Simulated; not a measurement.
Computed results, one entry a study.

```
! title: 3-layer 1T-SnSSe (AA) in a perpendicular field
! method: plane-wave DFT, PBE-D3(BJ), built-in PAW (and 1 further level or step)
! program: unnamed code
! settings of one run: cutoff 420 eV, 12×12×1 k-mesh, smearing width 0.02585 eV, 3 layers, stack 3-layer 1T-SnSSe (AA), PAW set soft 2
! cost: 6 runs, 17 min in all on 4 threads of Intel Xeon at 2.50GHz (Skylake/Cascade Lake), shared host (the runs of this entry)
! notes: The program’s warnings: xc potential rough in thin density. Semilocal functionals give gaps that are too small, and excitons are not included. Spin-orbit coupling is left out, which matters for the bands of elements this heavy.
! gap without field: 0.637 eV
! ionisation energy, upper face: 6.38 eV
! electron affinity, upper face: 5.74 eV
! step between the vacuum levels: 0.711 eV
! equivalent conductor thickness, atoms held: 15.6 Å
CELL_PARAMETERS angstrom
3.75137 0.00000 0.00000
-1.87568 3.24878 0.00000
0.00000 0.00000 32.90167
ATOMIC_POSITIONS crystal
Se 0.66667 0.33333 0.27354
Sn 0.00000 0.00000 0.32270
S 0.33333 0.66667 0.36710
Se 0.66667 0.33333 0.45332
Sn 0.00000 0.00000 0.50237
S 0.33333 0.66667 0.54675
Se 0.66667 0.33333 0.63295
Sn 0.00000 0.00000 0.68206
S 0.33333 0.66667 0.72646
```

[Logs are printed without paths, hosts, clocks, repeated set-up lines and the standing remarks that a program may print on its own settings, such as how far it seeks lower states.]

[Hosts, paths, dates, database ids (printed as entryN), source tags and the programs' standing remarks are cut or masked in the printed files.]

[Maps of the electrostatic potential energy from the program leave out the sawtooth potential of an applied field or a dipole correction, so their vacuum need not be flat; planar profiles and work functions include it.]
